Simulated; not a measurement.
## Simulated STM of Mo(110)-(2x2)-Co surface alloy

Wanted: filled- and empty-state images of Mo(110)-(2x2)-Co surface alloy.

Method: plane-wave DFT, PBEsol, built-in PAW, in the first sound run; inputs show where later runs differ.

Report form: the programs' logs are mostly left out.

## (1) The structure

The cell holds 16 atoms: 15 Mo and 1 Co. Cell: a = 5.456 Å, b = 5.456 Å, c = 23.982 Å, α = 90.0°, β = 90.0°, γ = 70.5°. Vacuum lies along c.

Structure file:

```cif
data_structure
_symmetry_space_group_name_H-M 'P 1'
_symmetry_Int_Tables_number 1
_cell_length_a 5.4560
_cell_length_b 5.4560
_cell_length_c 23.9822
_cell_angle_alpha 90.000
_cell_angle_beta 90.000
_cell_angle_gamma 70.529
_cell_volume 673.06
loop_
_atom_site_label
_atom_site_type_symbol
_atom_site_fract_x
_atom_site_fract_y
_atom_site_fract_z
_atom_site_occupancy
Mo1 Mo 0.00000 0.00000 0.35443 1
Mo2 Mo 0.00000 0.50000 0.35443 1
Mo3 Mo 0.50000 0.00000 0.35443 1
Mo4 Mo 0.50000 0.50000 0.35443 1
Mo5 Mo 0.25000 0.25000 0.44731 1
Mo6 Mo 0.25000 0.75000 0.44731 1
Mo7 Mo 0.75000 0.25000 0.44731 1
Mo8 Mo 0.75000 0.75000 0.44731 1
Mo9 Mo 0.00000 0.00000 0.54018 1
Mo10 Mo 0.00000 0.50000 0.54018 1
Mo11 Mo 0.50000 0.00000 0.54018 1
Mo12 Mo 0.50000 0.50000 0.54018 1
Mo13 Mo 0.25000 0.25000 0.63306 1
Mo14 Mo 0.25000 0.75000 0.63306 1
Mo15 Mo 0.75000 0.25000 0.63306 1
Co16 Co 0.75000 0.75000 0.64557 1
```

## (2) Relaxing the slab

The structure is relaxed first, because levels and dipoles at a surface follow the positions of the outer atoms.

input.yaml reads:

```yaml
crystal:
  lattice:
    - [5.4559600438, 0.0, 0.0]
    - [1.8186533479, 5.1439284598, 0.0]
    - [0.0, 0.0, 23.9821590822]
  atoms:
    - { symbol: Mo, position: [0.0, 0.0, 0.35443014] }
    - { symbol: Mo, position: [0.0, 0.5, 0.35443014] }
    - { symbol: Mo, position: [0.5, 0.0, 0.35443014] }
    - { symbol: Mo, position: [0.5, 0.5, 0.35443014] }
    - { symbol: Mo, position: [0.25, 0.25, 0.447306947] }
    - { symbol: Mo, position: [0.25, 0.75, 0.447306947] }
    - { symbol: Mo, position: [0.75, 0.25, 0.447306947] }
    - { symbol: Mo, position: [0.75, 0.75, 0.447306947] }
    - { symbol: Mo, position: [0.0, 0.0, 0.540183754] }
    - { symbol: Mo, position: [0.0, 0.5, 0.540183754] }
    - { symbol: Mo, position: [0.5, 0.0, 0.540183754] }
    - { symbol: Mo, position: [0.5, 0.5, 0.540183754] }
    - { symbol: Mo, position: [0.25, 0.25, 0.633060561] }
    - { symbol: Mo, position: [0.25, 0.75, 0.633060561] }
    - { symbol: Mo, position: [0.75, 0.25, 0.633060561] }
    - { symbol: Co, position: [0.75, 0.75, 0.64556986], spin: 2.0 }
magnetization:
  spin_polarized: true
kpoints:
  mp_grid: { grid: [6, 6, 1] }
hamiltonian:
  xc: pbesol
scf:
  occupations: { method: fermi_dirac, width: 0.1 }
  convergence: { dr2_threshold: 1.0e-08 }
efield:
  axis: 3
  dipole_correction: true
  ramp_position: 0.97
  ramp_width: 0.06
relax:
  f_tol: 0.015
  max_steps: 90
  constraints: [{ sites: [0, 1, 2, 3, 4, 5, 6, 7] }]
output:
  write_potential: true
  write_density: true
  volumetric_format: npy
```

The run is started by

```console
dft run input.yaml --threads 4 --pin off --max-ram 12288MiB --backend cpu --events-out ev --progress --plain --runs-dir out
```

Run time: 12 min. Hardware: 4 threads of Arm Neoverse V1, shared host; peak memory 2.9 GiB.

Relaxation path:

| step | energy less that of the first step (eV) | largest force component (eV/Å) |
| --- | --- | --- |
| 1 | 0.0000 | 1.7630 |
| 2 | -0.6168 | 1.4979 |
| 3 | -0.8827 | 0.9641 |
| 4 | -1.0276 | 0.2322 |
| 5 | -1.0437 | 0.0699 |
| 6 | -1.0452 | 0.0065 |

The run keeps the 4 symmetry operations that it works with, so distortions that break them were not tested.

The atoms that moved most (Å):

| atom | dx | dy | dz | length |
| --- | --- | --- | --- | --- |
| Co16 | 0.000 | 0.000 | -0.661 | 0.661 |
| Mo13 | 0.000 | 0.000 | -0.192 | 0.192 |
| Mo14 | 0.000 | 0.000 | -0.174 | 0.174 |
| Mo15 | 0.000 | 0.000 | -0.174 | 0.174 |
| Mo11 | -0.017 | 0.024 | -0.032 | 0.043 |
| Mo10 | 0.017 | -0.024 | -0.032 | 0.043 |
| Mo12 | 0.031 | 0.022 | 0.002 | 0.038 |
| Mo9 | -0.031 | -0.022 | 0.002 | 0.038 |

This step gave:

```yaml
energy_at_zero_smearing: -78543.5089 eV
total_moment: 1.157 μB
work_function_upper_face: 4.515 eV
work_function_lower_face: 4.805 eV
dipole_along_the_normal: 0.04494 e·Å
step_between_the_vacuum_levels: -0.2898 eV
```

Site moment by atom:

| atom | site moment (μB) |
| --- | --- |
| Mo1 | 0.02 |
| Mo2 | -0.02 |
| Mo3 | -0.02 |
| Mo4 | 0.02 |
| Mo5 | 0.01 |
| Mo6 | 0.01 |
| Mo7 | 0.01 |
| Mo8 | -0.01 |
| Mo9 | 0.00 |
| Mo10 | 0.02 |
| Mo11 | 0.02 |
| Mo12 | 0.00 |
| Mo13 | -0.01 |
| Mo14 | 0.05 |
| Mo15 | 0.05 |
| Co16 | 1.03 |

The relaxation took 6 steps and lowered the energy by 1.0 eV; the largest force on the free atoms ends at 0.0065 eV/Å.

The work function of the upper face is 4.51 eV.

## (3) Band densities for the images

This step: plane-wave DFT, PBEsol, built-in PAW; Tersoff-Hamann images.

In the Tersoff-Hamann model the current follows the density of the states between the Fermi level and the bias, at the tip's place. That density is a faint tail, so the mesh is dense, empty bands are added and converged tightly, and narrow windows give the spectrum.

input.yaml reads:

```yaml
crystal:
  lattice:
    - [5.4559600438, 0.0, 0.0]
    - [1.8186533479, 5.1439284598, 0.0]
    - [0.0, 0.0, 23.9821590822]
  atoms:
    - { symbol: Mo, position: [0.0, 0.0, 0.35443014] }
    - { symbol: Mo, position: [0.0, 0.5, 0.35443014] }
    - { symbol: Mo, position: [0.5, 0.0, 0.35443014] }
    - { symbol: Mo, position: [0.5, 0.5, 0.35443014] }
    - { symbol: Mo, position: [0.25, 0.25, 0.447306947] }
    - { symbol: Mo, position: [0.25, 0.75, 0.447306947] }
    - { symbol: Mo, position: [0.75, 0.25, 0.447306947] }
    - { symbol: Mo, position: [0.75, 0.75, 0.447306947] }
    - { symbol: Mo, position: [-0.0042440961, -0.0042440961, 0.5402876019] }
    - { symbol: Mo, position: [0.0046511365, 0.4953488635, 0.5388573063] }
    - { symbol: Mo, position: [0.4953488635, 0.0046511365, 0.5388573063] }
    - { symbol: Mo, position: [0.5042440961, 0.5042440961, 0.5402876019] }
    - { symbol: Mo, position: [0.25, 0.25, 0.6250740409] }
    - { symbol: Mo, position: [0.25, 0.75, 0.6257991891] }
    - { symbol: Mo, position: [0.75, 0.25, 0.6257991891] }
    - { symbol: Co, position: [0.75, 0.75, 0.6180232451], spin: 2.0 }
magnetization:
  spin_polarized: true
kpoints:
  mp_grid: { grid: [12, 12, 1] }
hamiltonian:
  xc: pbesol
scf:
  occupations: { method: fermi_dirac, width: 0.05 }
  convergence: { dr2_threshold: 1.0e-09 }
  n_extra_bands: 31
efield:
  axis: 3
  dipole_correction: true
  ramp_position: 0.97
  ramp_width: 0.06
output:
  band_densities:
    - { e_range: [-0.3, 0] }
    - { e_range: [-1.0, 0] }
    - { e_range: [-2.0, 0] }
    - { e_range: [0, 0.3] }
    - { e_range: [0, 1.0] }
    - { e_range: [0, 2.0] }
    - { e_range: [-2.0, -1.8] }
    - { e_range: [-1.8, -1.6] }
    - { e_range: [-1.6, -1.4] }
    - { e_range: [-1.4, -1.2] }
    - { e_range: [-1.2, -1.0] }
    - { e_range: [-1.0, -0.8] }
    - { e_range: [-0.8, -0.6] }
    - { e_range: [-0.6, -0.4] }
    - { e_range: [-0.4, -0.2] }
    - { e_range: [-0.2, 0.0] }
    - { e_range: [0.0, 0.2] }
    - { e_range: [0.2, 0.4] }
    - { e_range: [0.4, 0.6] }
    - { e_range: [0.6, 0.8] }
    - { e_range: [0.8, 1.0] }
    - { e_range: [1.0, 1.2] }
    - { e_range: [1.2, 1.4] }
    - { e_range: [1.4, 1.6] }
    - { e_range: [1.6, 1.8] }
    - { e_range: [1.8, 2.0] }
  band_residual_tolerance: 0.0001
  dos: { projected: true, e_range: [-5, 4] }
  write_potential: true
  write_density: true
  volumetric_format: npy
```

Elapsed: 20 min, on 4 threads; peak memory 8.1 GiB.

Numbers from this step:

| Property | Result |
| --- | --- |
| energy at zero smearing | -78543.4609 eV |
| total moment | 1.235 μB |
| work function, upper face | 4.510 eV |
| work function, lower face | 4.819 eV |
| dipole along the normal | 0.04796 e·Å |
| decay constant at -0.3 V | 1.123 Å⁻¹ |
| decay constant at -1 V | 1.167 Å⁻¹ |
| decay constant at -2 V | 1.202 Å⁻¹ |
| decay constant at +0.3 V | 1.094 Å⁻¹ |
| decay constant at +1 V | 1.046 Å⁻¹ |
| decay constant at +2 V | 1.010 Å⁻¹ |
| step between the vacuum levels | -0.3092 eV |

Tip height over the top atom over a1 and a2. Constant current at the density 1.304e-03 e/Å^3, sample bias +1 V, tip polarisation 0.4 along the up spin.

Values in Å, 12 rows by 16 columns, each cell a mean:
```
2.99 3.05 3.09 3.11 3.10 3.07 3.01 2.93 2.83 2.76 2.72 2.70 2.73 2.77 2.84 2.91
2.93 3.01 3.07 3.11 3.11 3.08 3.02 2.94 2.82 2.71 2.63 2.59 2.59 2.64 2.72 2.82
2.89 2.98 3.05 3.10 3.11 3.09 3.04 2.96 2.83 2.71 2.61 2.54 2.53 2.56 2.64 2.75
2.85 2.96 3.04 3.09 3.11 3.10 3.06 2.99 2.88 2.77 2.67 2.59 2.55 2.57 2.62 2.72
2.85 2.95 3.02 3.08 3.11 3.11 3.08 3.03 2.94 2.86 2.78 2.71 2.66 2.66 2.68 2.75
2.89 2.96 3.02 3.07 3.11 3.11 3.10 3.07 3.01 2.96 2.90 2.86 2.82 2.80 2.80 2.83
2.97 3.00 3.04 3.07 3.10 3.12 3.12 3.10 3.08 3.05 3.02 3.00 2.97 2.96 2.95 2.95
3.04 3.05 3.06 3.08 3.10 3.11 3.12 3.12 3.11 3.10 3.09 3.08 3.07 3.06 3.05 3.04
3.09 3.09 3.09 3.10 3.10 3.10 3.11 3.11 3.11 3.11 3.11 3.11 3.11 3.11 3.10 3.10
3.12 3.12 3.12 3.11 3.10 3.08 3.07 3.07 3.07 3.07 3.08 3.08 3.09 3.10 3.10 3.11
3.10 3.11 3.12 3.12 3.10 3.07 3.04 3.01 2.99 2.99 2.99 3.00 3.02 3.04 3.05 3.07
3.06 3.09 3.11 3.12 3.10 3.07 3.02 2.96 2.91 2.88 2.87 2.87 2.90 2.93 2.97 3.01
```
Columns: a1 from 0 to 0.95; rows upwards: a2 from 0 to 0.95.

Tip height over the top atom over a1 and a2. Constant current at the density 3.421e-06 e/Å^3, sample bias -0.3 V.

Values in Å, 12 rows by 16 columns, each cell a mean:
```
4.97 4.99 5.00 5.01 5.01 5.01 5.01 5.00 4.99 4.98 4.97 4.96 4.95 4.95 4.95 4.96
4.96 4.97 4.98 4.99 4.99 4.99 4.99 4.98 4.97 4.96 4.96 4.95 4.95 4.95 4.95 4.95
4.96 4.96 4.97 4.97 4.98 4.98 4.97 4.97 4.96 4.95 4.95 4.95 4.94 4.95 4.95 4.95
4.97 4.98 4.98 4.98 4.98 4.98 4.97 4.96 4.96 4.95 4.95 4.95 4.95 4.95 4.96 4.96
4.99 4.99 5.00 5.00 5.00 5.00 4.99 4.98 4.97 4.96 4.95 4.95 4.95 4.96 4.97 4.98
5.01 5.02 5.03 5.03 5.03 5.02 5.01 5.00 4.98 4.97 4.96 4.95 4.96 4.97 4.98 4.99
5.03 5.04 5.05 5.06 5.06 5.05 5.04 5.03 5.01 4.99 4.97 4.97 4.97 4.98 4.99 5.01
5.04 5.05 5.07 5.07 5.08 5.07 5.06 5.05 5.02 5.00 4.98 4.97 4.97 4.98 5.00 5.01
5.04 5.06 5.07 5.08 5.08 5.08 5.07 5.06 5.03 5.01 4.99 4.98 4.98 4.98 5.00 5.02
5.03 5.05 5.07 5.08 5.08 5.08 5.07 5.05 5.03 5.01 4.99 4.98 4.97 4.98 4.99 5.01
5.02 5.04 5.05 5.06 5.07 5.06 5.06 5.04 5.02 5.01 4.99 4.98 4.97 4.97 4.98 5.00
5.00 5.01 5.03 5.04 5.04 5.04 5.04 5.03 5.01 5.00 4.98 4.97 4.96 4.96 4.97 4.98
```
Columns: a1 from 0 to 0.95; rows upwards: a2 from 0 to 0.95.

Tip height over the top atom over a1 and a2. Constant current at the density 3.359e-06 e/Å^3, sample bias -0.3 V, tip polarisation 0.4 along the up spin.

Ten even steps from '0' (4.93 Å) to '9' (5.09 Å):
```
23455555543321100011
12334444432211000001
11233333322110000000
11222222221100000000
11222222211000000000
12222222211000000001
22333333211000000011
23444443321100000112
34555555432110001123
45666666543211111223
56777777654321112234
67788888765432222345
67889998876533222345
67899999876543222345
67899999876543222345
67899999876543222345
67889998876543222335
56788888776543222234
45677777765432211123
34566666654322111112
```
Columns: a1 from 0 to 0.95; rows upwards: a2 from 0 to 0.95.

Tip height over the top atom over a1 and a2. Constant current at the density 1.047e-03 e/Å^3, sample bias -2 V.

Values in Å, 12 rows by 16 columns, each cell a mean:
```
2.98 3.00 3.01 3.01 3.02 3.01 3.01 3.00 2.99 2.97 2.96 2.95 2.95 2.95 2.96 2.97
2.96 2.96 2.96 2.96 2.97 2.97 2.97 2.97 2.97 2.96 2.95 2.95 2.95 2.95 2.95 2.95
2.95 2.95 2.94 2.93 2.93 2.94 2.95 2.95 2.95 2.95 2.95 2.94 2.94 2.94 2.95 2.95
2.96 2.96 2.96 2.95 2.95 2.95 2.95 2.95 2.95 2.95 2.95 2.95 2.94 2.95 2.95 2.96
2.98 2.99 3.00 3.00 3.00 2.99 2.99 2.98 2.97 2.96 2.95 2.95 2.95 2.95 2.96 2.97
3.00 3.02 3.03 3.04 3.04 3.04 3.03 3.02 3.00 2.98 2.96 2.95 2.95 2.96 2.97 2.99
3.02 3.04 3.05 3.07 3.08 3.08 3.07 3.06 3.03 3.00 2.97 2.95 2.95 2.96 2.98 3.00
3.04 3.06 3.07 3.08 3.09 3.09 3.09 3.07 3.04 3.01 2.97 2.94 2.94 2.96 2.99 3.02
3.06 3.07 3.08 3.09 3.09 3.09 3.09 3.08 3.05 3.02 2.98 2.94 2.93 2.95 2.98 3.02
3.06 3.08 3.09 3.09 3.09 3.08 3.07 3.06 3.04 3.01 2.98 2.95 2.93 2.95 2.98 3.02
3.05 3.07 3.08 3.09 3.08 3.07 3.06 3.05 3.03 3.00 2.98 2.96 2.94 2.95 2.97 3.01
3.02 3.04 3.06 3.06 3.06 3.05 3.04 3.02 3.01 2.99 2.97 2.96 2.95 2.95 2.97 2.99
```
Columns: a1 from 0 to 0.95; rows upwards: a2 from 0 to 0.95.

Density over a1 and a2. Constant height 5 Å over the top atom, sample bias -2 V.

Ten even steps from '_' (7.93 × 1e-6 e/Å³) to '@' (9.96 × 1e-6 e/Å³):
```
....::----==========----::....__________
____....::::::------::::::....__________
__________....................__________
__________________..........____________
________________________________________
....______________________________......
............____________________........
::------::::::....______________....::::
--==========----::....__________....::--
==++++++++++++==--::....________....::--
++****######**++++--::..________....--==
++**##%%%%%%####**++--::..________..--==
++##%%%%@@@@%%%%##++==--..________..--==
++##%%@@@@@@@@%%##**++--::________..::==
++##%%@@@@@@@@@@%%##++==::..______..::==
++**##%%@@@@@@@@%%##++==::..________::--
==++##%%%%@@@@%%%%##++==--..________..--
--++**####%%%%%%##**++==--..________..::
::--++++**######****++==--....________..
..::--==++++++++++++==--::....________..
```
Columns: a1 from 0 to 0.95; rows upwards: a2 from 0 to 0.95.

Table of local density of states 4 A over the top atom by energy, zero at the Fermi level; values in e/(Å³ eV):

| energy (eV) | mean over the cell | over Co (atom 16) | over Mo (atom 13) |
| --- | --- | --- | --- |
| -1.90 | 1.5e-5 | 1.4e-5 | 1.5e-5 |
| -1.70 | 2.2e-5 | 1.8e-5 | 2.1e-5 |
| -1.50 | 3.3e-5 | 2.4e-5 | 3.8e-5 |
| -1.30 | 4.3e-5 | 4.1e-5 | 4.2e-5 |
| -1.10 | 6.6e-5 | 5.9e-5 | 7.7e-5 |
| -0.90 | 3.8e-5 | 4.1e-5 | 4.6e-5 |
| -0.70 | 2.5e-5 | 2.6e-5 | 3.3e-5 |
| -0.50 | 4.1e-5 | 4.4e-5 | 5.0e-5 |
| -0.30 | 9.1e-5 | 9.3e-5 | 1.1e-4 |
| -0.10 | 1.1e-4 | 8.4e-5 | 1.5e-4 |
| 0.10 | 1.3e-4 | 8.1e-5 | 1.8e-4 |
| 0.30 | 1.0e-4 | 5.9e-5 | 1.2e-4 |
| 0.50 | 1.8e-4 | 1.1e-4 | 1.9e-4 |
| 0.70 | 1.6e-4 | 9.4e-5 | 1.8e-4 |
| 0.90 | 2.4e-4 | 1.1e-4 | 3.0e-4 |
| 1.10 | 2.5e-4 | 1.4e-4 | 2.8e-4 |
| 1.30 | 1.9e-4 | 9.6e-5 | 2.7e-4 |
| 1.50 | 1.6e-4 | 1.1e-4 | 1.6e-4 |
| 1.70 | 1.7e-4 | 7.9e-5 | 2.0e-4 |
| 1.90 | 1.6e-4 | 8.0e-5 | 1.5e-4 |

Spin polarisation of the vacuum states at 4 A against energy, zero at the Fermi level:

| energy (eV) | mean over the cell | over Co (atom 16) | over Mo (atom 13) |
| --- | --- | --- | --- |
| -1.90 | 0.433 | 0.556 | 0.322 |
| -1.70 | 0.294 | 0.386 | 0.217 |
| -1.50 | -0.331 | -0.306 | -0.347 |
| -1.30 | -0.112 | -0.0161 | -0.139 |
| -1.10 | 0.0386 | 0.0770 | 0.134 |
| -0.90 | -0.322 | -0.244 | -0.249 |
| -0.70 | 0.108 | 0.350 | 0.211 |
| -0.50 | -0.122 | 0.0750 | -0.223 |
| -0.30 | 0.0472 | 0.0665 | -0.0103 |
| -0.10 | -0.171 | -0.352 | -0.0685 |
| 0.10 | -0.0385 | -0.225 | -0.00432 |
| 0.30 | 0.125 | -0.0551 | 0.129 |
| 0.50 | 0.0721 | 0.0790 | 0.00637 |
| 0.70 | -0.0102 | -0.0835 | 0.0706 |
| 0.90 | -0.0278 | 0.00702 | -0.0253 |
| 1.10 | 0.0183 | 0.0628 | -0.00856 |
| 1.30 | -0.0230 | 0.0240 | -0.0142 |
| 1.50 | 0.0583 | 0.0459 | 0.0283 |
| 1.70 | -0.00257 | -0.0605 | 0.0211 |
| 1.90 | 0.0256 | 0.0720 | 0.0289 |

States from 0 to 2 eV. The planar mean of the window's density by height over the top atom:

| height over the top atom (Å) | planar mean of the window's density (e/Å³) |
| --- | --- |
| 1.50 | 0.0420 |
| 1.75 | 0.0278 |
| 2.00 | 0.0178 |
| 2.25 | 0.0112 |
| 2.50 | 0.00693 |
| 2.75 | 0.00425 |
| 3.00 | 0.00259 |
| 3.25 | 0.00157 |
| 3.50 | 9.6e-4 |
| 3.75 | 5.8e-4 |
| 4.00 | 3.5e-4 |
| 4.25 | 2.1e-4 |
| 4.50 | 1.3e-4 |
| 4.75 | 7.6e-5 |
| 5.00 | 4.6e-5 |
| 5.25 | 2.7e-5 |
| 5.50 | 1.6e-5 |
| 5.75 | 9.8e-6 |
| 6.00 | 5.9e-6 |
| 6.25 | 3.5e-6 |
| 6.50 | 2.1e-6 |
| 6.75 | 1.3e-6 |
| 7.00 | 7.8e-7 |

Projected DOS per atom over height of the atomic layer and energy from the Fermi level. Layers: Mo4 Mo4 Mo4 CoMo3 from below.

Ten even steps from '0' (0.39 states/eV) to '9' (2.00 states/eV), each cell a mean:
```
7886
9776
6776
6654
5335
6326
4117
5105
4004
4007
8229
7439
7438
6547
6436
5764
3785
4564
6654
1552
0571
0571
```
Columns: height of the atomic layer (Å) from 8.5 to 15.0; rows upwards: energy from the Fermi level (eV) from -4.97 to 2.17.

Site moment by atom:

| atom | site moment (μB) |
| --- | --- |
| Mo1 | 0.02 |
| Mo2 | -0.03 |
| Mo3 | -0.03 |
| Mo4 | 0.02 |
| Mo5 | 0.01 |
| Mo6 | 0.01 |
| Mo7 | 0.01 |
| Mo8 | -0.01 |
| Mo9 | 0.00 |
| Mo10 | 0.03 |
| Mo11 | 0.03 |
| Mo12 | 0.00 |
| Mo13 | -0.02 |
| Mo14 | 0.06 |
| Mo15 | 0.06 |
| Co16 | 1.09 |

Spin density in the ca plane at fractional y = 0.750, with atoms of Mo and Co within 0.2 Å of it.

Ten even steps from '0' (0.0 e/Å³) to '9' (2.9 e/Å³), each cell a mean:
```
00000000000000000000000000000000000000000000
00000000000000000000000000000000000000000000
00000000000000000000000033100000000000000000
00000000000000000000000189200000000000000000
00000000000000000000000033100000000000000000
00000000000000000000000000000000000000000000
00000000000000000000000000000000000000000000
00000000000000000000000000000000000000000000
00000000000000000000000000000000000000000000
00000000000000000000000000000000000000000000
00000000000000000000000000000000000000000000
00000000000000000000000000000000000000000000
00000000000000000000000000000000000000000000
00000000000000000000000000000000000000000000
00000000000000000000000000000000000000000000
```
Columns run along c (16.0 Å, from fractional 0.25 to 0.91 of the cell), rows up along a (5.5 Å). Atoms in or near the plane, at fractional coordinates: Mo at (0.45, 0.25), Mo at (0.45, 0.75), Mo at (0.63, 0.25), Co at (0.62, 0.75).

Band density in the ca plane at fractional y = 0.750, with atoms of Mo and Co within 0.2 Å of it.

Ten steps, logarithmic in the rise over the least value, from '0' (0.0 Å⁻³) to '9' (1.3 Å⁻³), each cell a mean:
```
00011121100011100001100011111000000000000000
00011111110112210000000233221000000000000000
00001111101122221000001477531100000000000000
00001111001122221000001699632100000000000000
00001111101122221000001477531100000000000000
00011111110112210000000233221000000000000000
00011121100011100001100011111000000000000000
00011221100011100011110011111000000000000000
00011111110112110001001122221000000000000000
00001111111122221000001244331000000000000000
00001111111233332100001344432100000000000000
00001111111233332100001344432100000000000000
00001111111122221000001234331000000000000000
00011121110111110001001122221000000000000000
00011221100011100011110011111000000000000000
```
Columns run along c (16.0 Å, from fractional 0.25 to 0.91 of the cell), rows up along a (5.5 Å). Atoms in or near the plane, at fractional coordinates: Mo at (0.45, 0.25), Mo at (0.45, 0.75), Mo at (0.63, 0.25), Co at (0.62, 0.75).

[end of part 1 of 2]

[Logs are printed without paths, hosts, clocks, repeated set-up lines and the standing remarks that a program may print on its own settings, such as how far it seeks lower states.]

[Hosts, paths, dates, database ids (printed as entryN), source tags and the programs' standing remarks are cut or masked in the printed files.]
